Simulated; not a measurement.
## Lattice dynamics of CaSe(001) slab, 2 layers

The cell holds 4 atoms: 2 Ca and 2 Se. Cell: a = 4.065 Å, b = 4.065 Å, c = 29.720 Å, α = 90.0°, β = 90.0°, γ = 90.0°. Vacuum lies along c.

```yaml
method: DFT PBEsol, scalar-relativistic, plane waves, PAW; PAW set soft_1
program: unnamed code
settings_of_one_run: cutoff 420 eV, 8×8×1 k-mesh, 4×4×1 q-mesh, fixed occupations, PAW set soft 1
cost: 2 runs, 16 min in all on 4 threads of Arm Neoverse V2, shared host (the runs of this entry)
notes: Values taken over the cell’s volume include its vacuum. The program’s warnings: phonon interpolation lacks quadrupole term and symmetry narrowed by fft grid. In a sheet or slab the interpolated bending branch near Γ is rough, since the rotational sum rule isn’t imposed. The PAW files were made for PBE and serve the other functionals too. The starting cell was built on a prototype and not taken from a measurement. These are harmonic frequencies at zero temperature: anharmonic shifts, linewidths and thermal expansion are left out.
space_group_within_0p01_a: P4/nmm
area_per_atom: 4.13 Å²
gap_on_the_k_mesh: 2.23 eV
highest_optical_mode_at_the_zone_centre_no_lo_to_term: 209 cm⁻¹
lowest_optical_zone_centre_mode: 71.3 cm⁻¹
largest_born_charge_third_of_the_trace: 1.81 e
lowest_mode_on_the_q_mesh_acoustic_modes_at_gamma_apart: 34.8 cm⁻¹
highest_frequency_on_the_path_or_at_a_solved_wavevector: 269 cm⁻¹
zero_point_energy_per_atom: 27.6 meV
heat_capacity_at_300_k: 23.7 J/(mol atoms K)
vibrational_entropy_at_300_k: 36.7 J/(mol atoms K)
imaginary_modes_on_the_4x4x1_q_mesh: none
```

The structure is a minimum as far as tested: no mode is imaginary at the 6 irreducible wavevectors of the 4×4×1 mesh, and the softest away from the acoustic zeros lies at 35 cm⁻¹. Without the field, the optical modes at Γ span 71 to 209 cm⁻¹.

[Logs are printed without paths, hosts, clocks, repeated set-up lines and the standing remarks that a program may print on its own settings, such as how far it seeks lower states.]

[Hosts, paths, dates, database ids (printed as entryN), source tags and the programs' standing remarks are cut or masked in the printed files.]
